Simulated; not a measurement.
# Amorphous Ga2O3: valence band and core levels, part 4 of 7

Aim: make a small model of amorphous Ga2O3 and see how disorder spreads its core levels and valence spectrum.

DFT, PBE, plane-wave PAW, scalar-relativistic; PAW set soft_1.

So far. Step 4 (Dynamics at 1650 K): Beyond half the shortest lattice vector, 3.9 Å, g(r) counts periodic images.

**5. Dynamics at 300 K**

A short run with the thermostat set to 300 K, starting from rest and too brief to equilibrate, lets it settle further; the cutoff and mesh are cut down, since only a plausible structure is wanted.

File input.yaml:

```yaml
crystal:
  lattice:
    - [7.7740536044, 0.0, 0.0]
    - [0.0, 7.7740536044, 0.0]
    - [0.0, 0.0, 7.7740536044]
  atoms:
    - { symbol: Ga, position: [0.8132946065, 1.0510559425, 0.7387726783] }
    - { symbol: Ga, position: [0.18739036, 0.2429124054, 0.666312562] }
    - { symbol: Ga, position: [0.0305429387, 0.9033010677, 1.0176929464] }
    - { symbol: Ga, position: [0.4893460828, 0.5003100298, 0.257814991] }
    - { symbol: Ga, position: [0.4327238079, 0.7203196353, 0.6158379599] }
    - { symbol: Ga, position: [0.666395671, 1.09448935, 0.1547158231] }
    - { symbol: Ga, position: [0.2608687988, 0.5236245319, -0.0610415394] }
    - { symbol: Ga, position: [0.7906191968, 0.7623099628, 0.4187273026] }
    - { symbol: Ga, position: [0.6798967787, 0.4432613614, 0.7797342762] }
    - { symbol: Ga, position: [0.9188717575, 0.4023585003, 1.0556079606] }
    - { symbol: Ga, position: [0.0849965486, 0.7846115552, 0.6879119254] }
    - { symbol: Ga, position: [0.5961625597, 0.7854489995, 1.046178164] }
    - { symbol: Ga, position: [0.8920465699, 0.2935823919, 0.4414954548] }
    - { symbol: Ga, position: [0.3188038355, 0.0657586145, 0.3601674039] }
    - { symbol: Ga, position: [1.1332894956, 0.6090560891, 0.3075592938] }
    - { symbol: Ga, position: [0.3262769989, 1.1303501622, 0.004589234] }
    - { symbol: O, position: [0.0241825385, 0.4478591717, 0.8116082321] }
    - { symbol: O, position: [0.2163480016, 1.0042443819, 0.1617766681] }
    - { symbol: O, position: [0.614209328, 0.6124825831, 0.5035870716] }
    - { symbol: O, position: [0.9191820901, 0.5081441096, 0.3918377825] }
    - { symbol: O, position: [0.7877808603, 0.8992145261, 0.932814785] }
    - { symbol: O, position: [0.2883052061, 0.9111222887, 0.5753320146] }
    - { symbol: O, position: [0.9664459734, 0.7701597673, 0.2180877606] }
    - { symbol: O, position: [0.5077984607, -0.0033743018, -0.0301455286] }
    - { symbol: O, position: [0.5891552018, 0.9171583888, 0.3034951258] }
    - { symbol: O, position: [0.9078324438, 0.588601615, 0.7409344988] }
    - { symbol: O, position: [0.5174021399, 0.6348450792, -0.1732003946] }
    - { symbol: O, position: [1.059266197, 0.1138456299, 0.8581731904] }
    - { symbol: O, position: [0.3451400321, 0.6688841157, 0.1814567069] }
    - { symbol: O, position: [0.6989600396, 0.5775899587, 0.1013170567] }
    - { symbol: O, position: [-0.1056667133, 0.9090113838, 0.5675947824] }
    - { symbol: O, position: [0.1364900655, 0.1876006855, 0.4550473691] }
    - { symbol: O, position: [0.1830001774, 0.7429812948, 0.9091940911] }
    - { symbol: O, position: [0.7244837473, 1.2523015392, 0.6182425392] }
    - { symbol: O, position: [0.3193344694, 0.3050854469, 0.8352183005] }
    - { symbol: O, position: [0.1499475478, 0.4348323712, 0.1407741923] }
    - { symbol: O, position: [0.7080695107, 1.2571243738, -0.0601051248] }
    - { symbol: O, position: [0.2886178202, 0.5445950676, 0.5214176616] }
    - { symbol: O, position: [0.8912938864, 0.1624922347, 0.2344998764] }
    - { symbol: O, position: [0.4703308385, 0.2739956473, 0.2322214181] }
kpoints:
  mp_grid: { grid: [1, 1, 1] }
scf:
  occupations: { method: fermi_dirac, width: 0.1 }
  n_extra_bands: 26
hamiltonian:
  xc: pbe
  pseudopotentials: { kind: paw, paw: { folder: soft_1 } }
output:
  forces: true
basis:
  ecutwfc: 320
md:
  timestep: 1.5
  n_steps: 264
  ensemble: nvt_langevin
  temperature: 300
  seed: 2
```

Started as:

```bash
$ dft run input.yaml --threads 8 --pin off --max-ram 23552MiB --backend cpu --events-out ev --progress --plain --runs-dir out
```

Numbers of over 12 decimals in the logs are rounded to 6 here.

What it wrote:

```text
[...]
Crystal: 40 atoms, lattice volume = 469.832 Å³
Basis set: ecut = 320 eV, 6043 PW (Γ), exchange–correlation on 96×96×96 points (8 copies of the dense FFT grid, shifted against one another)
Bands: 202, of which v1, the nominal top of the filled ones, is band 176 counted from 1 (175 counted from 0)
Symmetry: 1 space group operations
k-points: 1
[...]
SCF iter   1: F=—  HF=-74149.382088 eV  |F-HF|=—  |Δ(HF+E_count)|=         —  Δρ=1.14e-1  dr2=3.71e1  ethr=3.10e-3  ⟨swp⟩=6.0  Hψ=655  notcnv=0  defer=3
[...]
SCF iter  15: F=-74137.389958 eV  HF=-74137.389958 eV  |F-HF|=7.79e-9  |Δ(HF+E_count)|=   1.72e-9  Δρ=1.89e-6  dr2=1.94e-8  ethr=1.14e-11  ⟨swp⟩=2.0  Hψ=642  notcnv=0
SCF 1 converged in 15 iterations: F = -74137.389958 eV  dr2 = 1.94e-8
[...]
md step     0: t =     0.00 fs  T =     0.0 K  F+E_penalty+E_count = -74137.38995768 eV  E_kin = 0.000000 eV  (15 SCF iters)
[...]
SCF iter   7: F=-74137.449396 eV  HF=-74137.449396 eV  |F-HF|=4.37e-11  |Δ(HF+E_count)|=   8.24e-9  Δρ=1.06e-6  dr2=7.20e-9  ethr=1.14e-11  ⟨swp⟩=4.0  Hψ=565  notcnv=0
SCF 2 converged in 7 iterations: F = -74137.449396 eV  dr2 = 7.20e-9
md step     1: t =     1.50 fs  T =    20.9 K  F+E_penalty+E_count = -74137.44939626 eV  E_kin = 0.107922 eV  (7 SCF iters)
[...]
SCF iter   8: F=-74137.620489 eV  HF=-74137.620489 eV  |F-HF|=6.20e-9  |Δ(HF+E_count)|=   2.16e-8  Δρ=1.83e-6  dr2=1.52e-8  ethr=1.14e-11  ⟨swp⟩=4.0  Hψ=610  notcnv=0
SCF 3 converged in 8 iterations: F = -74137.620489 eV  dr2 = 1.52e-8
md step     2: t =     3.00 fs  T =    60.4 K  F+E_penalty+E_count = -74137.62048900 eV  E_kin = 0.312464 eV  (8 SCF iters)
[... from here on, the SCF cycles and remarks between the steps are left out ...]
md step     3: t =     4.50 fs  T =   114.7 K  F+E_penalty+E_count = -74137.88513296 eV  E_kin = 0.592948 eV  (8 SCF iters)
md step     4: t =     6.00 fs  T =   178.9 K  F+E_penalty+E_count = -74138.21980792 eV  E_kin = 0.924899 eV  (9 SCF iters)
md step     5: t =     7.50 fs  T =   260.7 K  F+E_penalty+E_count = -74138.60022631 eV  E_kin = 1.347954 eV  (6 SCF iters)
md step     6: t =     9.00 fs  T =   345.6 K  F+E_penalty+E_count = -74139.00095548 eV  E_kin = 1.786632 eV  (6 SCF iters)
md step     7: t =    10.50 fs  T =   429.2 K  F+E_penalty+E_count = -74139.39564204 eV  E_kin = 2.218910 eV  (7 SCF iters)
md step     8: t =    12.00 fs  T =   504.4 K  F+E_penalty+E_count = -74139.75984167 eV  E_kin = 2.607707 eV  (6 SCF iters)
md step     9: t =    13.50 fs  T =   575.3 K  F+E_penalty+E_count = -74140.08055215 eV  E_kin = 2.974502 eV  (7 SCF iters)
md step    10: t =    15.00 fs  T =   608.9 K  F+E_penalty+E_count = -74140.34918118 eV  E_kin = 3.148379 eV  (9 SCF iters)
md step    11: t =    16.50 fs  T =   618.5 K  F+E_penalty+E_count = -74140.55879727 eV  E_kin = 3.198053 eV  (6 SCF iters)
md step    12: t =    18.00 fs  T =   646.7 K  F+E_penalty+E_count = -74140.71846236 eV  E_kin = 3.343681 eV  (6 SCF iters)
md step    13: t =    19.50 fs  T =   648.1 K  F+E_penalty+E_count = -74140.84017079 eV  E_kin = 3.350856 eV  (6 SCF iters)
md step    14: t =    21.00 fs  T =   652.7 K  F+E_penalty+E_count = -74140.93925833 eV  E_kin = 3.374796 eV  (6 SCF iters)
md step    15: t =    22.50 fs  T =   670.6 K  F+E_penalty+E_count = -74141.01773444 eV  E_kin = 3.467092 eV  (6 SCF iters)
md step    16: t =    24.00 fs  T =   669.6 K  F+E_penalty+E_count = -74141.07945838 eV  E_kin = 3.462312 eV  (6 SCF iters)
md step    17: t =    25.50 fs  T =   675.4 K  F+E_penalty+E_count = -74141.14771460 eV  E_kin = 3.491928 eV  (7 SCF iters)
md step    18: t =    27.00 fs  T =   664.7 K  F+E_penalty+E_count = -74141.23353711 eV  E_kin = 3.436884 eV  (6 SCF iters)
md step    19: t =    28.50 fs  T =   671.5 K  F+E_penalty+E_count = -74141.32709308 eV  E_kin = 3.472088 eV  (6 SCF iters)
md step    20: t =    30.00 fs  T =   663.2 K  F+E_penalty+E_count = -74141.42512482 eV  E_kin = 3.429101 eV  (9 SCF iters)
md step    21: t =    31.50 fs  T =   660.4 K  F+E_penalty+E_count = -74141.53245508 eV  E_kin = 3.414648 eV  (6 SCF iters)
md step    22: t =    33.00 fs  T =   667.4 K  F+E_penalty+E_count = -74141.64685412 eV  E_kin = 3.450905 eV  (6 SCF iters)
md step    23: t =    34.50 fs  T =   664.0 K  F+E_penalty+E_count = -74141.75743298 eV  E_kin = 3.433306 eV  (7 SCF iters)
md step    24: t =    36.00 fs  T =   676.8 K  F+E_penalty+E_count = -74141.86014974 eV  E_kin = 3.499160 eV  (7 SCF iters)
md step    25: t =    37.50 fs  T =   722.7 K  F+E_penalty+E_count = -74141.95959527 eV  E_kin = 3.736571 eV  (6 SCF iters)
md step    26: t =    39.00 fs  T =   695.4 K  F+E_penalty+E_count = -74142.04399184 eV  E_kin = 3.595503 eV  (6 SCF iters)
md step    27: t =    40.50 fs  T =   708.3 K  F+E_penalty+E_count = -74142.11938580 eV  E_kin = 3.662192 eV  (6 SCF iters)
md step    28: t =    42.00 fs  T =   707.2 K  F+E_penalty+E_count = -74142.19496302 eV  E_kin = 3.656572 eV  (6 SCF iters)
md step    29: t =    43.50 fs  T =   704.3 K  F+E_penalty+E_count = -74142.26679388 eV  E_kin = 3.641686 eV  (6 SCF iters)
md step    30: t =    45.00 fs  T =   709.3 K  F+E_penalty+E_count = -74142.33489146 eV  E_kin = 3.667337 eV  (9 SCF iters)
md step    31: t =    46.50 fs  T =   711.5 K  F+E_penalty+E_count = -74142.40868952 eV  E_kin = 3.678848 eV  (6 SCF iters)
md step    32: t =    48.00 fs  T =   710.5 K  F+E_penalty+E_count = -74142.49202519 eV  E_kin = 3.673789 eV  (6 SCF iters)
md step    33: t =    49.50 fs  T =   707.2 K  F+E_penalty+E_count = -74142.58076368 eV  E_kin = 3.656358 eV  (6 SCF iters)
md step    34: t =    51.00 fs  T =   711.1 K  F+E_penalty+E_count = -74142.67450501 eV  E_kin = 3.676864 eV  (6 SCF iters)
md step    35: t =    52.50 fs  T =   698.5 K  F+E_penalty+E_count = -74142.76365817 eV  E_kin = 3.611461 eV  (7 SCF iters)
md step    36: t =    54.00 fs  T =   717.0 K  F+E_penalty+E_count = -74142.84587923 eV  E_kin = 3.707350 eV  (6 SCF iters)
md step    37: t =    55.50 fs  T =   762.8 K  F+E_penalty+E_count = -74142.91564355 eV  E_kin = 3.943790 eV  (7 SCF iters)
md step    38: t =    57.00 fs  T =   735.1 K  F+E_penalty+E_count = -74142.96497940 eV  E_kin = 3.800892 eV  (6 SCF iters)
md step    39: t =    58.50 fs  T =   752.3 K  F+E_penalty+E_count = -74142.99637108 eV  E_kin = 3.889870 eV  (7 SCF iters)
[...]
md step    67: t =   100.50 fs  T =   509.3 K  F+E_penalty+E_count = -74143.13666920 eV  E_kin = 2.633322 eV  (6 SCF iters)
md step    68: t =   102.00 fs  T =   513.5 K  F+E_penalty+E_count = -74143.16747148 eV  E_kin = 2.655142 eV  (7 SCF iters)
md step    69: t =   103.50 fs  T =   508.8 K  F+E_penalty+E_count = -74143.18779067 eV  E_kin = 2.630829 eV  (6 SCF iters)
md step    70: t =   105.00 fs  T =   494.6 K  F+E_penalty+E_count = -74143.19630525 eV  E_kin = 2.557090 eV  (9 SCF iters)
md step    71: t =   106.50 fs  T =   502.2 K  F+E_penalty+E_count = -74143.19094632 eV  E_kin = 2.596721 eV  (6 SCF iters)
md step    72: t =   108.00 fs  T =   490.1 K  F+E_penalty+E_count = -74143.17272227 eV  E_kin = 2.534041 eV  (6 SCF iters)
md step    73: t =   109.50 fs  T =   483.4 K  F+E_penalty+E_count = -74143.14565907 eV  E_kin = 2.499220 eV  (7 SCF iters)
md step    74: t =   111.00 fs  T =   487.4 K  F+E_penalty+E_count = -74143.11759416 eV  E_kin = 2.520280 eV  (6 SCF iters)
md step    75: t =   112.50 fs  T =   478.8 K  F+E_penalty+E_count = -74143.09778001 eV  E_kin = 2.475542 eV  (6 SCF iters)
md step    76: t =   114.00 fs  T =   478.0 K  F+E_penalty+E_count = -74143.09675381 eV  E_kin = 2.471440 eV  (7 SCF iters)
md step    77: t =   115.50 fs  T =   473.1 K  F+E_penalty+E_count = -74143.10711408 eV  E_kin = 2.446359 eV  (6 SCF iters)
SCF iter   1: F=—  HF=-74143.136287 eV  |F-HF|=—  |Δ(HF+E_count)|=         —  Δρ=2.84e-4  dr2=1.39e-4  ethr=3.22e-7  ⟨swp⟩=3.0  Hψ=493  notcnv=0  defer=16
[...]
SCF iter   6: F=-74143.136073 eV  HF=-74143.136073 eV  |F-HF|=2.56e-8  |Δ(HF+E_count)|=   2.33e-9  Δρ=3.21e-6  dr2=3.99e-8  ethr=1.14e-11  ⟨swp⟩=4.0  Hψ=630  notcnv=0
SCF 79 converged in 6 iterations: F = -74143.136073 eV  dr2 = 3.99e-8
md step    78: t =   117.00 fs  T =   469.8 K  F+E_penalty+E_count = -74143.13607288 eV  E_kin = 2.429058 eV  (6 SCF iters)
SCF iter   1: F=—  HF=-74143.190356 eV  |F-HF|=—  |Δ(HF+E_count)|=         —  Δρ=2.99e-4  dr2=1.49e-4  ethr=3.94e-7  ⟨swp⟩=3.0  Hψ=500  notcnv=0  defer=16
[...]
SCF iter   3: F=—  HF=-74143.190132 eV  |F-HF|=—  |Δ(HF+E_count)|=   2.11e-4  Δρ=4.36e-5  dr2=5.41e-6  et
```

It took 3.7 min on 8 threads of Intel Xeon 6975P-C (Granite Rapids), shared host; peak memory 0.61 GiB; 21 min of CPU time.

The trajectory, sampled:

| time (fs) | T (K) | potential (meV/atom) |
| --- | --- | --- |
| 0.0 | 0 | 0.0 |
| 27.0 | 665 | -96.1 |
| 52.5 | 698 | -134.3 |
| 79.5 | 631 | -146.0 |
| 105.0 | 495 | -145.2 |
| 132.0 | 478 | -154.2 |
| 159.0 | 356 | -155.3 |
| 184.5 | 384 | -169.5 |
| 211.5 | 339 | -167.6 |
| 237.0 | 281 | -169.3 |
| 264.0 | 345 | -170.4 |
| 291.0 | 313 | -170.9 |
| 316.5 | 318 | -165.8 |
| 343.5 | 303 | -163.0 |
| 369.0 | 311 | -164.9 |
| 396.0 | 350 | -164.4 |

Mean square displacement at the end: Ga 0.12 Å², O 0.23 Å².

Positions (Å) and forces (eV/Å) at 396.0 fs:

```xyz
40
Lattice="7.774 0.000 0.000 0.000 7.774 0.000 0.000 0.000 7.774" Properties=species:S:1:pos:R:3:forces:R:3 pbc="T T T"
Ga    6.213    8.385    6.068   -0.699    0.468   -0.410
Ga    1.265    1.994    5.514   -0.218   -0.059    2.725
Ga    0.366    7.234    8.152   -0.923    0.165    0.563
Ga    4.151    3.780    2.205    0.108   -1.490    0.391
Ga    3.228    5.795    4.734    0.938    0.586    0.697
Ga    5.141    8.357    1.130    1.285    1.303    0.085
Ga    1.947    4.296   -0.275    1.364   -0.397   -0.363
Ga    6.099    6.026    3.050    1.571   -0.682    0.976
Ga    4.950    3.366    5.533   -0.124    0.771    1.162
Ga    6.773    3.106    8.239    0.143    0.261   -1.396
Ga    0.170    5.742    5.460   -0.578   -0.164   -1.029
Ga    4.575    5.895    8.061    0.244   -0.599   -0.644
Ga    7.121    2.441    3.361   -0.664   -0.264   -0.024
Ga    2.355    0.636    2.926    0.290    0.720    0.052
Ga    8.796    4.887    2.469   -0.565   -0.252    0.360
Ga    2.810    9.046    0.059    0.564    1.622   -0.381
O    -0.224    3.270    6.302    1.527   -1.319    1.032
O     1.621    8.352    1.217   -1.014   -0.497    0.466
O     4.442    4.461    3.942   -0.316    0.487   -0.616
O     7.111    4.317    3.393    0.595   -0.060   -0.341
O     6.274    7.125    7.696   -0.505    0.533   -0.389
O     2.785    7.624    4.498    0.368   -0.712    0.063
O     7.768    6.464    2.113    0.772   -0.278    0.191
O     3.811   -0.195   -0.147    0.368    0.008   -0.669
O     4.754    6.825    2.136   -0.551    0.035    0.425
O     6.679    4.361    6.064   -0.926    1.310   -0.623
O     3.952    4.972   -1.375   -0.338    0.459    0.268
O     8.049    0.771    6.477    0.813   -0.227    0.483
O     2.888    4.778    1.330   -0.124    1.424    0.219
O     5.585    4.415    1.158   -0.305    0.289   -0.292
O    -1.198    6.905    4.828    0.097   -0.738   -0.732
O     1.233    1.980    3.810   -1.007    0.133   -3.368
O     1.093    5.865    7.081    0.084    0.667   -0.846
O     5.655    9.745    4.532    1.006   -1.109   -0.277
O     2.660    2.709    6.549   -0.578   -0.610    0.435
O     0.780    3.649    0.977   -1.510   -0.712    0.851
O     5.301    9.921   -0.624    0.489   -0.514   -0.059
O     1.649    4.918    4.403   -1.210    0.419   -0.258
O     6.714    1.694    1.641   -0.382   -0.893    1.230
O     3.721    1.888    1.873   -0.088   -0.082    0.042
```

From the last frames. Pair distribution g(r) against r; read off at these points:

| r (Å) | O–O | O–Ga | Ga–Ga |
| --- | --- | --- | --- |
| 0.03 | 0 | 0 | 0 |
| 0.17 | 0 | 0 | 0 |
| 0.31 | 0 | 0 | 0 |
| 0.44 | 0 | 0 | 0 |
| 0.65 | 0 | 0 | 0 |
| 0.78 | 0 | 0 | 0 |
| 0.92 | 0 | 0 | 0 |
| 1.05 | 0 | 0 | 0 |
| 1.19 | 0 | 0 | 0 |
| 1.33 | 0 | 0 | 0 |
| 1.46 | 0.446 | 0 | 0 |
| 1.60 | 0 | 0 | 0 |
| 1.80 | 0 | 2.09 | 0 |
| 1.94 | 0 | 6.81 | 0 |
| 2.07 | 0 | 2.99 | 0 |
| 2.21 | 0 | 0.256 | 0 |
| 2.35 | 0 | 0.455 | 0 |
| 2.48 | 0.464 | 0.232 | 0 |
| 2.55 | 1.54 | 0.220 | 0 |
| 2.62 | 0.870 | 0.417 | 0.0783 |
| 2.69 | 2.15 | 0.669 | 1.12 |
| 2.82 | 2.27 | 0.135 | 0 |
| 2.96 | 3.00 | 0.817 | 1.53 |
| 3.10 | 2.34 | 0.616 | 5.32 |
| 3.23 | 1.83 | 0.377 | 2.62 |
| 3.37 | 1.33 | 0.836 | 2.65 |
| 3.50 | 0.758 | 0.685 | 1.22 |
| 3.57 | 1.05 | 0.561 | 1.81 |
| 3.64 | 0.540 | 1.30 | 0.892 |
| 3.84 | 0.614 | 1.19 | 0.872 |
| 3.98 | 0.482 | 1.16 | 0.780 |
| 4.12 | 0.845 | 0.887 | 0.0317 |
| 4.25 | 0.515 | 0.792 | 0.742 |
| 4.39 | 0.669 | 1.69 | 0.753 |
| 4.52 | 0.560 | 1.36 | 0.761 |
| 4.66 | 0.242 | 1.29 | 0.420 |
| 4.80 | 1.13 | 1.22 | 0.840 |
| 5.00 | 1.38 | 1.20 | 0.773 |
| 5.14 | 1.51 | 0.536 | 1.22 |
| 5.27 | 1.20 | 0.818 | 0.966 |
| 5.41 | 1.62 | 0.863 | 1.28 |

Beyond half the shortest lattice vector, 3.9 Å, g(r) counts periodic images.

This step gave:

| Item | Value |
| --- | --- |
| free energy | -74143.9674 eV |
| Fermi energy | 9.457 eV |
| gap by band count | 2.894 eV |

[end of part 4 of 7]

[Logs are printed without paths, hosts, clocks, repeated set-up lines and the standing remarks that a program may print on its own settings, such as how far it seeks lower states.]

[Hosts, paths, dates, database ids (printed as entryN), source tags and the programs' standing remarks are cut or masked in the printed files.]

[Maps of the electrostatic potential energy from the program leave out the sawtooth potential of an applied field or a dipole correction, so their vacuum need not be flat; work functions include it.]
